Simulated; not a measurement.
# Ca on Pt(100): change of the work function, part 3 of 6

How does Ca on the hollow site change the work function of Pt(100) as the layer fills?

Plane-wave DFT, r2SCAN, built-in PAW (the session's first sound run).

So far, work function, upper face (eV): step 2 (the clean slab) 5.70; step 3 (17 atoms, coverage 0.25 ML, cell 2x2) 1.75.

## Step 4: The covered slab, coverage 0.5 ML

System of this step: Ca/Pt(100). The cell holds 18 atoms: 16 Pt and 2 Ca. Its edges and angles: a = 5.544 Å, b = 5.544 Å, c = 26.468 Å, α = 90.0°, β = 90.0°, γ = 90.0°. Vacuum lies along c.

Another coverage, to see how the dipoles act on each other as their distance changes.

The input, input.yaml:

```yaml
crystal:
  lattice:
    - [5.5437171646, 0.0, 0.0]
    - [0.0, 5.5437171646, 0.0]
    - [0.0, 0.0, 26.4676350513]
  atoms:
    - { symbol: Pt, position: [0.25, 0.25, 0.3400379362] }
    - { symbol: Pt, position: [0.0, 0.0, 0.4140906423] }
    - { symbol: Pt, position: [0.25, 0.25, 0.4880785169] }
    - { symbol: Pt, position: [0.0, 0.0, 0.560784685] }
    - { symbol: Pt, position: [0.25, 0.75, 0.3400379362] }
    - { symbol: Pt, position: [0.0, 0.5, 0.4140906423] }
    - { symbol: Pt, position: [0.25, 0.75, 0.4880785169] }
    - { symbol: Pt, position: [0.0, 0.5, 0.560784685] }
    - { symbol: Pt, position: [0.75, 0.25, 0.3400379362] }
    - { symbol: Pt, position: [0.5, 0.0, 0.4140906423] }
    - { symbol: Pt, position: [0.75, 0.25, 0.4880785169] }
    - { symbol: Pt, position: [0.5, 0.0, 0.560784685] }
    - { symbol: Pt, position: [0.75, 0.75, 0.3400379362] }
    - { symbol: Pt, position: [0.5, 0.5, 0.4140906423] }
    - { symbol: Pt, position: [0.75, 0.75, 0.4880785169] }
    - { symbol: Pt, position: [0.5, 0.5, 0.560784685] }
    - { symbol: Ca, position: [0.25, 0.25, 0.6599620638] }
    - { symbol: Ca, position: [0.75, 0.75, 0.6599620638] }
kpoints:
  mp_grid: { grid: [6, 6, 1] }
hamiltonian:
  xc: r2scan
scf:
  occupations: { method: fermi_dirac, width: 0.1 }
  convergence: { dr2_threshold: 1.0e-08 }
efield:
  axis: 3
  dipole_correction: true
  ramp_position: 0.97
  ramp_width: 0.06
relax:
  f_tol: 0.02
  max_steps: 60
  constraints: [{ sites: [0, 1, 4, 5, 8, 9, 12, 13] }]
output:
  bader: true
  dos: { projected: true, e_range: [-8, 4] }
  write_potential: true
  write_density: true
  volumetric_format: npy
```

The run is started by

```console
dft run input.yaml --threads 4 --pin off --max-ram 12288MiB --backend cpu --events-out ev --progress --plain --runs-dir out
```

Numbers of over 12 decimals in the logs are rounded to 6 here.

Output:

```text
[...]
Crystal: 18 atoms, lattice volume = 813.425 Å³
Basis set: ecut = 500 eV, 20653 PW (Γ), exchange–correlation on 180×180×800 points (64 copies of the dense FFT grid, shifted against one another)
Bands: 185, of which v1, the nominal top of the filled ones, is band 154 counted from 1 (153 counted from 0)
Symmetry: 16 space group operations
[...]
k-points: 10 of 36
[...]
SCF iter   1: F=—  HF=-204228.267493 eV  |F-HF|=—  |Δ(HF+E_count)|=         —  Δρ=1.13e-2  dr2=5.79e0  dr2_τ=2.38e-1  ethr=1.77e-3  p=0.436 e·Å  D=9.69e-2 V/Å  ΔV_dip=-2.56 eV  dr2_dipole=2.48e0  V_vac-E_F(+/−)=3.05/5.61 eV  ⟨swp⟩=11.3  Hψ=9167  notcnv=0  defer=35
[...]
SCF iter  13: F=-204228.314597 eV  HF=-204228.314597 eV  |F-HF|=3.17e-9  |Δ(HF+E_count)|=   6.69e-9  Δρ=2.21e-7  dr2=3.29e-9  dr2_τ=6.20e-11  ethr=3.25e-12  p=0.405 e·Å  D=9.01e-2 V/Å  ΔV_dip=-2.38 eV  dr2_dipole=1.88e-9  V_vac-E_F(+/−)=3.34/5.72 eV  ⟨swp⟩=16.0  Hψ=13423  notcnv=0
SCF 1 converged in 13 iterations: F = -204228.314597 eV  dr2 = 3.29e-9
[...]
relax step   1: F+E_penalty+E_count = -204228.31459684 eV  Δ(F+E_penalty+E_count) = +0.000e0 eV  max|allowed force component| = 1.750e0 eV/Å  Δτ_max = 0.0000 Å  (13 SCF iters, accepted)
[...]
SCF iter  14: F=-204229.328859 eV  HF=-204229.328859 eV  |F-HF|=2.30e-9  |Δ(HF+E_count)|=   7.95e-9  Δρ=2.59e-7  dr2=1.24e-9  dr2_τ=1.08e-10  ethr=3.25e-12  p=0.440 e·Å  D=9.78e-2 V/Å  ΔV_dip=-2.59 eV  dr2_dipole=4.62e-11  V_vac-E_F(+/−)=3.14/5.73 eV  ⟨swp⟩=15.6  Hψ=13047  notcnv=0
SCF 2 converged in 14 iterations: F = -204229.328859 eV  dr2 = 1.24e-9
[...]
relax step   2: F+E_penalty+E_count = -204229.32885934 eV  Δ(F+E_penalty+E_count) = -1.014e0 eV  max|allowed force component| = 1.319e0 eV/Å  Δτ_max = 0.1950 Å  (14 SCF iters, accepted)
[...]
SCF iter  13: F=-204229.729918 eV  HF=-204229.729918 eV  |F-HF|=5.82e-10  |Δ(HF+E_count)|=   1.09e-8  Δρ=4.73e-7  dr2=9.42e-9  dr2_τ=1.44e-10  ethr=3.25e-12  p=0.491 e·Å  D=1.09e-1 V/Å  ΔV_dip=-2.89 eV  dr2_dipole=2.24e-10  V_vac-E_F(+/−)=2.84/5.73 eV  ⟨swp⟩=13.2  Hψ=13364  notcnv=0
SCF 3 converged in 13 iterations: F = -204229.729918 eV  dr2 = 9.42e-9
relax step   3: F+E_penalty+E_count = -204229.72991751 eV  Δ(F+E_penalty+E_count) = -4.011e-1 eV  max|allowed force component| = 2.919e-1 eV/Å  Δτ_max = 0.1949 Å  (13 SCF iters, accepted)
[...]
relax step   4: F+E_penalty+E_count = -204229.74466244 eV  Δ(F+E_penalty+E_count) = -1.474e-2 eV  max|allowed force component| = 1.749e-1 eV/Å  Δτ_max = 0.1177 Å  (14 SCF iters, accepted)
[...]
relax step   5: F+E_penalty+E_count = -204229.75050197 eV  Δ(F+E_penalty+E_count) = -5.840e-3 eV  max|allowed force component| = 3.898e-2 eV/Å  Δτ_max = 0.0557 Å  (11 SCF iters, accepted)
SCF iter   1: F=—  HF=-204229.659455 eV  |F-HF|=—  |Δ(HF+E_count)|=         —  Δρ=7.60e-4  dr2=9.89e-3  dr2_τ=2.31e-1  ethr=2.71e-5  p=0.500 e·Å  D=1.11e-1 V/Å  ΔV_dip=-2.94 eV  dr2_dipole=3.43e-3  V_vac-E_F(+/−)=2.78/5.72 eV  ⟨swp⟩=3.0  Hψ=3481  notcnv=0  defer=112
[...]
SCF iter  11: F=-204229.751765 eV  HF=-204229.751765 eV  |F-HF|=3.99e-9  |Δ(HF+E_count)|=   9.28e-9  Δρ=4.05e-7  dr2=8.12e-9  dr2_τ=2.05e-10  ethr=3.25e-12  p=0.500 e·Å  D=1.11e-1 V/Å  ΔV_dip=-2.94 eV  dr2_dipole=2.98e-11  V_vac-E_F(+/−)=2.78/5.73 eV  ⟨swp⟩=14.8  Hψ=13016  notcnv=0
SCF 6 converged in 11 iterations: F = -204229.751765 eV  dr2 = 8.12e-9
relax step   6: F+E_penalty+E_count = -204229.75176524 eV  Δ(F+E_penalty+E_count) = -1.263e-3 eV  max|allowed force component| = 1.050e-2 eV/Å  Δτ_max = 0.0141 Å  (11 SCF iters, accepted)
[...]
SCF iter   2: F=-204229.751765 eV  HF=-204229.751765 eV  |F-HF|=3.32e-9  |Δ(HF+E_count)|=   1.86e-9  Δρ=4.52e-7  dr2=5.49e-9  dr2_τ=1.86e-10  ethr=2.64e-12  p=0.500 e·Å  D=1.11e-1 V/Å  ΔV_dip=-2.94 eV  dr2_dipole=1.85e-10  V_vac-E_F(+/−)=2.78/5.73 eV  ⟨swp⟩=9.0  Hψ=11941  notcnv=0
SCF 7 converged in 2 iterations: F = -204229.751765 eV  dr2 = 5.49e-9
[...]
SCF converged after 2 iterations
Free energy (F): -204229.751765 eV
[...]
Internal energy: -204228.960177 eV  (E = F + TS)
E sigma→0 (E₀):  -204229.355971 eV
Entropy (-TS):   -0.791588 eV (-43.977 meV/atom)
Fermi energy:    4.756894 eV
Dipole field:    D = 0.111111 V/Å  (p = 0.499472 e·Å, saw-weighted, corrected)
Work function:   Φ+ = 2.7849 eV   Φ− = 5.7258 eV
[...]
--- Forces (eV/Å), atoms counted from 1 ---
  atom   1  Pt    -0.00000000    -0.00000000     0.21954785
  atom   2  Pt     0.00000000     0.00000000    -0.20083689
  atom   3  Pt    -0.00000000     0.00000000     0.00084746
  atom   4  Pt     0.00000000    -0.00000000     0.00865114
  atom   5  Pt    -0.00000000     0.00000000     0.16939936
  atom   6  Pt    -0.00000000    -0.00000000    -0.20083689
  atom   7  Pt     0.00000000    -0.00000000     0.00507412
  atom   8  Pt     0.00000000     0.00000000     0.00865114
  atom   9  Pt    -0.00000000     0.00000000     0.16939936
  atom  10  Pt     0.00000000    -0.00000000    -0.20083689
  atom  11  Pt     0.00000000    -0.00000000     0.00507412
  atom  12  Pt     0.00000000     0.00000000     0.00865114
  atom  13  Pt     0.00000000    -0.00000000     0.21954785
  atom  14  Pt     0.00000000     0.00000000    -0.20083689
  atom  15  Pt    -0.00000000     0.00000000     0.00084746
  atom  16  Pt     0.00000000    -0.00000000     0.00865114
  atom  17  Ca    -0.00000000     0.00000000    -0.01050818
  atom  18  Ca    -0.00000000     0.00000000    -0.01050818
  max |Σ_I F_I| component: 2.18e-5 eV/Å
--- Band table (eV; the first three rows and the last of 10) ---
  k-point 0: bands = [... 150 lower, 4.9415, 4.9415, 4.9935, 5.3194, 5.3608, 5.5001, 5.6379, 5.6379, ... 27 higher]
  k-point 1: bands = [... 150 lower, 4.6839, 4.6938, 4.9080, 4.9369, 5.0070, 5.1426, 5.3491, 5.3593, ... 27 higher]
  k-point 2: bands = [... 150 lower, 4.5984, 4.6214, 4.7436, 4.7588, 4.7885, 4.8439, 4.9677, 5.0152, ... 27 higher]
  k-point 9: bands = [... 150 lower, 3.6808, 3.6808, 4.5604, 4.5604, 4.6219, 4.6219, 4.7770, 4.7770, ... 27 higher]
--- Relaxed structure (6 steps of the walk, 6 accepted, 0 SCFs on fresh bases) ---
  F+E_penalty+E_count = -204229.75176524 eV   max|allowed force component| = 1.050e-2 eV/Å
  atoms:
    - { symbol: Pt, position: [0.25, 0.25, 0.3400379362] }
    - { symbol: Pt, position: [0.0, 0.0, 0.4140906423] }
    - { symbol: Pt, position: [0.25, 0.25, 0.488280] }
    - { symbol: Pt, position: [0, 0, 0.565333] }
    - { symbol: Pt, position: [0.25, 0.75, 0.3400379362] }
    - { symbol: Pt, position: [0.0, 0.5, 0.4140906423] }
    - { symbol: Pt, position: [0.25, 0.75, 0.489451] }
    - { symbol: Pt, position: [0, 0.5, 0.565333] }
    - { symbol: Pt, position: [0.75, 0.25, 0.3400379362] }
    - { symbol: Pt, position: [0.5, 0.0, 0.4140906423] }
    - { symbol: Pt, position: [0.75, 0.25, 0.489451] }
    - { symbol: Pt, position: [0.5, 0, 0.565333] }
    - { symbol: Pt, position: [0.75, 0.75, 0.3400379362] }
    - { symbol: Pt, position: [0.5, 0.5, 0.4140906423] }
    - { symbol: Pt, position: [0.75, 0.75, 0.488280] }
    - { symbol: Pt, position: [0.5, 0.5, 0.565333] }
    - { symbol: Ca, position: [0.25, 0.25, 0.642354] }
    - { symbol: Ca, position: [0.75, 0.75, 0.642354] }
--- Bader charges: 18 sites ---
  site symbol  charge [e]  shift [e]
     0     Pt     -0.0546     0.0000
     1     Pt      0.0609     0.0000
     2     Pt     -0.0003     0.0000
     3     Pt     -0.5675     0.0000
     4     Pt     -0.0584     0.0000
     5     Pt      0.0609     0.0000
     6     Pt      0.0067     0.0000
     7     Pt     -0.5675     0.0000
     8     Pt     -0.0584     0.0000
     9     Pt      0.0609     0.0000
    10     Pt      0.0067     0.0000
    11     Pt     -0.5675     0.0000
    12     Pt     -0.0546     0.0000
    13     Pt      0.0609     0.0000
    14     Pt     -0.0003     0.0000
    15     Pt     -0.5675     0.0000
    16     Ca      1.1199     0.0001
    17     Ca      1.1199     0.0001
  estimated error of the sums over rays = 5.0e-4 e
```

It took 10 min on 4 threads of Arm Neoverse V2, shared host; peak memory 6.2 GiB; 41 min of CPU time.

Step by step:

| step | energy less that of the first step (eV) | largest force component (eV/Å) |
| --- | --- | --- |
| 1 | 0.0000 | 1.7498 |
| 2 | -1.0143 | 1.3187 |
| 3 | -1.4153 | 0.2919 |
| 4 | -1.4301 | 0.1749 |
| 5 | -1.4359 | 0.0390 |
| 6 | -1.4372 | 0.0105 |

The run keeps the 16 symmetry operations that it works with, so distortions that break them were not tested.

The atoms that moved most (Å):

| atom | dx | dy | dz | length |
| --- | --- | --- | --- | --- |
| Ca18 | 0.000 | 0.000 | -0.466 | 0.466 |
| Ca17 | 0.000 | 0.000 | -0.466 | 0.466 |
| Pt4 | 0.000 | 0.000 | 0.120 | 0.120 |
| Pt8 | 0.000 | 0.000 | 0.120 | 0.120 |
| Pt16 | 0.000 | 0.000 | 0.120 | 0.120 |
| Pt12 | 0.000 | 0.000 | 0.120 | 0.120 |
| Pt7 | 0.000 | 0.000 | 0.036 | 0.036 |
| Pt11 | 0.000 | 0.000 | 0.036 | 0.036 |

The relaxed structure:

```cif
data_structure
_symmetry_space_group_name_H-M 'P 1'
_symmetry_Int_Tables_number 1
_cell_length_a 5.5437
_cell_length_b 5.5437
_cell_length_c 26.4676
_cell_angle_alpha 90.000
_cell_angle_beta 90.000
_cell_angle_gamma 90.000
_cell_volume 813.42
loop_
_atom_site_label
_atom_site_type_symbol
_atom_site_fract_x
_atom_site_fract_y
_atom_site_fract_z
_atom_site_occupancy
Pt1 Pt 0.25000 0.25000 0.34004 1
Pt2 Pt 0.00000 0.00000 0.41409 1
Pt3 Pt 0.25000 0.25000 0.48828 1
Pt4 Pt 0.00000 0.00000 0.56533 1
Pt5 Pt 0.25000 0.75000 0.34004 1
Pt6 Pt 0.00000 0.50000 0.41409 1
Pt7 Pt 0.25000 0.75000 0.48945 1
Pt8 Pt 0.00000 0.50000 0.56533 1
Pt9 Pt 0.75000 0.25000 0.34004 1
Pt10 Pt 0.50000 0.00000 0.41409 1
Pt11 Pt 0.75000 0.25000 0.48945 1
Pt12 Pt 0.50000 0.00000 0.56533 1
Pt13 Pt 0.75000 0.75000 0.34004 1
Pt14 Pt 0.50000 0.50000 0.41409 1
Pt15 Pt 0.75000 0.75000 0.48828 1
Pt16 Pt 0.50000 0.50000 0.56533 1
Ca17 Ca 0.25000 0.25000 0.64235 1
Ca18 Ca 0.75000 0.75000 0.64235 1
```

Numbers from this step:

```
energy at zero smearing        : -204229.3560 eV
work function, upper face      : 2.785 eV
work function, lower face      : 5.726 eV
dipole along the normal        : 0.4995 e·Å
step between the vacuum levels : -2.941 eV
```

Running mean over 1.96 Å of the planar mean; the ramp of the sawtooth is left out. Electron's electrostatic potential energy less the Fermi level against z:

| z (Å) | electron's electrostatic potential energy less the Fermi level (eV) |
| --- | --- |
| 3.5 | 5.73 |
| 4.0 | 5.73 |
| 4.5 | 5.73 |
| 5.0 | 5.72 |
| 5.5 | 5.72 |
| 6.0 | 5.69 |
| 6.5 | 5.57 |
| 7.0 | 5.05 |
| 7.5 | 2.72 |
| 8.0 | -2.84 |
| 8.5 | -8.54 |
| 9.0 | -11.0 |
| 9.5 | -11.6 |
| 10.0 | -11.7 |
| 10.5 | -11.8 |
| 11.0 | -11.9 |
| 11.5 | -11.8 |
| 12.0 | -11.7 |
| 12.5 | -11.8 |
| 13.0 | -11.8 |
| 13.5 | -11.4 |
| 14.0 | -11.1 |
| 14.5 | -11.3 |
| 15.0 | -11.3 |
| 15.5 | -9.78 |
| 16.0 | -6.62 |
| 16.5 | -4.26 |
| 17.0 | -3.95 |
| 17.5 | -3.62 |
| 18.0 | -1.81 |
| 18.5 | 0.339 |
| 19.0 | 1.56 |
| 19.5 | 2.17 |
| 20.0 | 2.49 |
| 20.5 | 2.65 |
| 21.0 | 2.73 |
| 21.5 | 2.76 |
| 22.0 | 2.77 |
| 22.5 | 2.78 |
| 23.0 | 2.78 |

The density of states has structure finer than the step of the table below, so its rows give means over 0.25 eV, whole bins alone (the curve runs from -8 to 1.98 eV). Peaks (eV: height): -4.840: 52.6, -3.640: 44.2, -3.520: 51.4, -3.430: 42.8, -3.190: 76.1, -2.350: 43.5, -2.290: 56.3.

Table of density of states by energy, zero at the Fermi level; means over each step:

energy (eV), density of states (states/eV a cell) and a bar:
```
    -7.75        2.6 
    -7.50        3.3 #
    -7.25        3.7 #
    -7.00        7.4 ####
    -6.75        9.6 ######
    -6.50       10.6 #######
    -6.25       19.6 ##############
    -6.00       20.1 ##############
    -5.75       23.1 #################
    -5.50       19.3 ##############
    -5.25       15.0 ##########
    -5.00       16.3 ###########
    -4.75       20.6 ###############
    -4.50       20.5 ###############
    -4.25       24.8 ##################
    -4.00       24.4 ##################
    -3.75       23.2 #################
    -3.50       38.3 #############################
    -3.25       39.2 ##############################
    -3.00       20.5 ###############
    -2.75       18.7 #############
    -2.50       27.3 ####################
    -2.25       36.3 ############################
    -2.00       25.0 ##################
    -1.75       26.5 ####################
    -1.50       24.5 ##################
    -1.25       25.5 ###################
    -1.00       27.7 #####################
    -0.75       27.9 #####################
    -0.50       22.6 ################
    -0.25       20.2 ##############
     0.00       27.8 #####################
     0.25       16.8 ############
     0.50       10.7 #######
     0.75        9.4 ######
     1.00        8.4 #####
     1.25        7.0 ####
     1.50        5.5 ##
     1.75        6.5 ###
```

Projected DOS per atom over height of the atomic layer and energy from the Fermi level. Layers: Pt4 Pt4 Pt4 Pt4 Ca2 from below.

Values in states/eV, 22 rows by 5 columns, each cell a mean:
```
0.21 0.25 0.24 0.19 0.15
0.25 0.20 0.22 0.21 0.21
0.43 0.30 0.32 0.35 0.37
0.69 0.68 0.68 0.51 0.43
1.57 1.75 1.54 0.85 0.37
1.84 1.47 1.30 1.09 0.28
2.30 1.46 1.29 1.65 0.20
2.02 1.07 1.37 1.55 0.18
1.58 1.04 1.52 2.03 0.23
2.71 1.14 1.45 2.25 0.26
1.25 0.63 0.81 1.83 0.17
2.03 1.93 1.68 2.35 0.13
1.35 1.58 1.77 1.92 0.17
1.26 1.60 1.50 1.65 0.02
1.06 1.17 1.09 1.38 0.01
0.94 1.24 1.11 1.12 0.01
0.84 1.46 1.31 0.98 0.02
0.84 1.84 1.74 0.89 0.04
0.39 1.29 1.30 0.49 0.02
0.27 0.82 0.79 0.34 0.02
0.12 0.32 0.30 0.16 0.02
0.08 0.20 0.19 0.10 0.01
```
Columns: height of the atomic layer (Å) from 9 to 17.0; rows upwards: energy from the Fermi level (eV) from -7.96 to 1.95.

The relaxation took 6 steps and lowered the energy by 1.4 eV; the largest force on the free atoms ends at 0.010 eV/Å.

The covered face has 2.78 eV, -2.92 eV against the clean one; the bare back face has moved by +0.02 eV, a measure of how thin the slab is.

## Step 5: Work function against coverage

This step: plane-wave DFT, r2SCAN, built-in PAW; work function against coverage.

The runs are now put side by side.

Numbers from this step:

| Quantity | Value |
| --- | --- |
| work function of the clean face | 5.704 eV |
| largest change of the work function | -3.956 eV |

Work function of the covered face against coverage:

| coverage (adsorbates/nm²) | work function of the covered face (eV) |
| --- | --- |
| 0.00 | 5.70 |
| 3.25 | 1.75 |
| 6.51 | 2.78 |

The dipole per adsorbate comes from the change of the cell's dipole. Coverage, by row:

| coverage (1/nm²) | coverage (ML) | work function (eV) | change (eV) | dipole per adsorbate, positive end outwards (debye) | mean height of the added atoms over the highest substrate atom (Å) |
| --- | --- | --- | --- | --- | --- |
| 3.254 | 0.25 | 1.748 | -3.956 | 3.241 | 1.97 |
| 6.508 | 0.5 | 2.785 | -2.919 | 1.197 | 2.039 |

## Step 6: The 0.25 ML cell at another level of theory, cutoff 420 eV, functional revpbe

This step: plane-wave DFT, revPBE, built-in PAW.

System of this step: Ca/Pt(100). The cell holds 17 atoms: 16 Pt and 1 Ca. Its edges and angles: a = 5.544 Å, b = 5.544 Å, c = 26.468 Å, α = 90.0°, β = 90.0°, γ = 90.0°. Vacuum lies along c.

The geometry is kept and the functional is revPBE; other changes against the main runs: cutoff 500 → 420.

The input, input.yaml:

```yaml
crystal:
  lattice:
    - [5.5437171646, 0.0, 0.0]
    - [0.0, 5.5437171646, 0.0]
    - [0.0, 0.0, 26.4676350513]
  atoms:
    - { symbol: Pt, position: [0.25, 0.25, 0.3400379362] }
    - { symbol: Pt, position: [0.0, 0.0, 0.4140906423] }
    - { symbol: Pt, position: [0.25, 0.25, 0.4896222838] }
    - { symbol: Pt, position: [-0.0042821542, -0.0042821542, 0.5634240035] }
    - { symbol: Pt, position: [0.25, 0.75, 0.3400379362] }
    - { symbol: Pt, position: [0.0, 0.5, 0.4140906423] }
    - { symbol: Pt, position: [0.25, 0.75, 0.4888837151] }
    - { symbol: Pt, position: [-0.0042821542, 0.5042821542, 0.5634240035] }
    - { symbol: Pt, position: [0.75, 0.25, 0.3400379362] }
    - { symbol: Pt, position: [0.5, 0.0, 0.4140906423] }
    - { symbol: Pt, position: [0.75, 0.25, 0.4888837151] }
    - { symbol: Pt, position: [0.5042821542, -0.0042821542, 0.5634240035] }
    - { symbol: Pt, position: [0.75, 0.75, 0.3400379362] }
    - { symbol: Pt, position: [0.5, 0.5, 0.4140906423] }
    - { symbol: Pt, position: [0.75, 0.75, 0.4870431341] }
    - { symbol: Pt, position: [0.5042821542, 0.5042821542, 0.5634240035] }
    - { symbol: Ca, position: [0.25, 0.25, 0.6378625418] }
kpoints:
  mp_grid: { grid: [6, 6, 1] }
hamiltonian:
  xc: revpbe
scf:
  occupations: { method: fermi_dirac, width: 0.1 }
  convergence: { dr2_threshold: 1.0e-08 }
efield:
  axis: 3
  dipole_correction: true
  ramp_position: 0.97
  ramp_width: 0.06
output:
  write_potential: true
  write_density: true
  volumetric_format: npy
```

Output:

```text
[...]
Crystal: 17 atoms, lattice volume = 813.425 Å³
Basis set: ecut = 420 eV, 15901 PW (Γ)
Bands: 179, of which v1, the nominal top of the filled ones, is band 149 counted from 1 (148 counted from 0)
Symmetry: 8 space group operations
[...]
k-points: 10 of 36
[...]
SCF iter   1: F=—  HF=-202341.795113 eV  |F-HF|=—  |Δ(HF+E_count)|=         —  Δρ=9.11e-3  dr2=9.57e0  ethr=1.77e-3  p=0.486 e·Å  D=1.08e-1 V/Å  ΔV_dip=-2.86 eV  dr2_dipole=3.43e0  V_vac-E_F(+/−)=2.23/5.10 eV  ⟨swp⟩=8.1  Hψ=7898  notcnv=0  defer=38
[...]
SCF iter  12: F=-202341.662943 eV  HF=-202341.662943 eV  |F-HF|=3.11e-9  |Δ(HF+E_count)|=   2.15e-8  Δρ=5.94e-7  dr2=8.08e-9  ethr=3.36e-12  p=0.645 e·Å  D=1.43e-1 V/Å  ΔV_dip=-3.80 eV  dr2_dipole=1.19e-12  V_vac-E_F(+/−)=1.71/5.51 eV  ⟨swp⟩=15.9  Hψ=5898  notcnv=0
SCF 1 converged in 12 iterations: F = -202341.662943 eV  dr2 = 8.08e-9
[...]
SCF converged after 12 iterations
Free energy (F): -202341.662943 eV
[...]
Internal energy: -202340.812304 eV  (E = F + TS)
E sigma→0 (E₀):  -202341.237623 eV
Entropy (-TS):   -0.850639 eV (-50.038 meV/atom)
Fermi energy:    4.796118 eV
Dipole field:    D = 0.143489 V/Å  (p = 0.645023 e·Å, saw-weighted, corrected)
Work function:   Φ+ = 1.7074 eV   Φ− = 5.5052 eV
[...]
--- Band table (eV; the first three rows and the last of 10) ---
  k-point 0: bands = [... 145 lower, 4.9094, 4.9994, 4.9994, 5.3040, 5.3054, 5.4965, 5.6858, 5.7419, ... 26 higher]
  k-point 1: bands = [... 145 lower, 4.7875, 4.7998, 4.9278, 4.9312, 4.9801, 5.0765, 5.2170, 5.4076, ... 26 higher]
  k-point 2: bands = [... 145 lower, 4.6834, 4.7159, 4.7302, 4.7994, 4.8441, 4.9633, 5.0467, 5.0817, ... 26 higher]
  k-point 9: bands = [... 145 lower, 3.8618, 3.8904, 3.8904, 4.7666, 4.7876, 4.7876, 4.8555, 4.8678, ... 26 higher]
```

It took 52 s on 4 threads; peak memory 3.4 GiB.

In the SCF lines HF is the Harris–Foulkes energy and dr2 the Hartree energy of the density residual, in eV; the loop may stop once dr2 is under the threshold and the program's other checks hold. Hψ counts applications of the Hamiltonian.

Numbers from this step:

```yaml
energy_at_zero_smearing: -202341.2376 eV
work_function_upper_face: 1.707 eV
work_function_lower_face: 5.505 eV
dipole_along_the_normal: 0.6450 e·Å
step_between_the_vacuum_levels: -3.798 eV
```

The work function comes to 1.71 eV, -0.04 eV from the first level.

[end of part 3 of 6]

[Logs are printed without paths, hosts, clocks, repeated set-up lines and the standing remarks that a program may print on its own settings, such as how far it seeks lower states.]

[Hosts, paths, dates, database ids (printed as entryN), source tags and the programs' standing remarks are cut or masked in the printed files.]

[Maps of the electrostatic potential energy from the program leave out the sawtooth potential of an applied field or a dipole correction, so their vacuum need not be flat; planar profiles and work functions include it.]

[The density of states shown here was stored with 400 of the rows of the run's finer table, so its peaks can read low, often by over a quarter, or be missed, and its means over a window can be off by a tenth or more.]
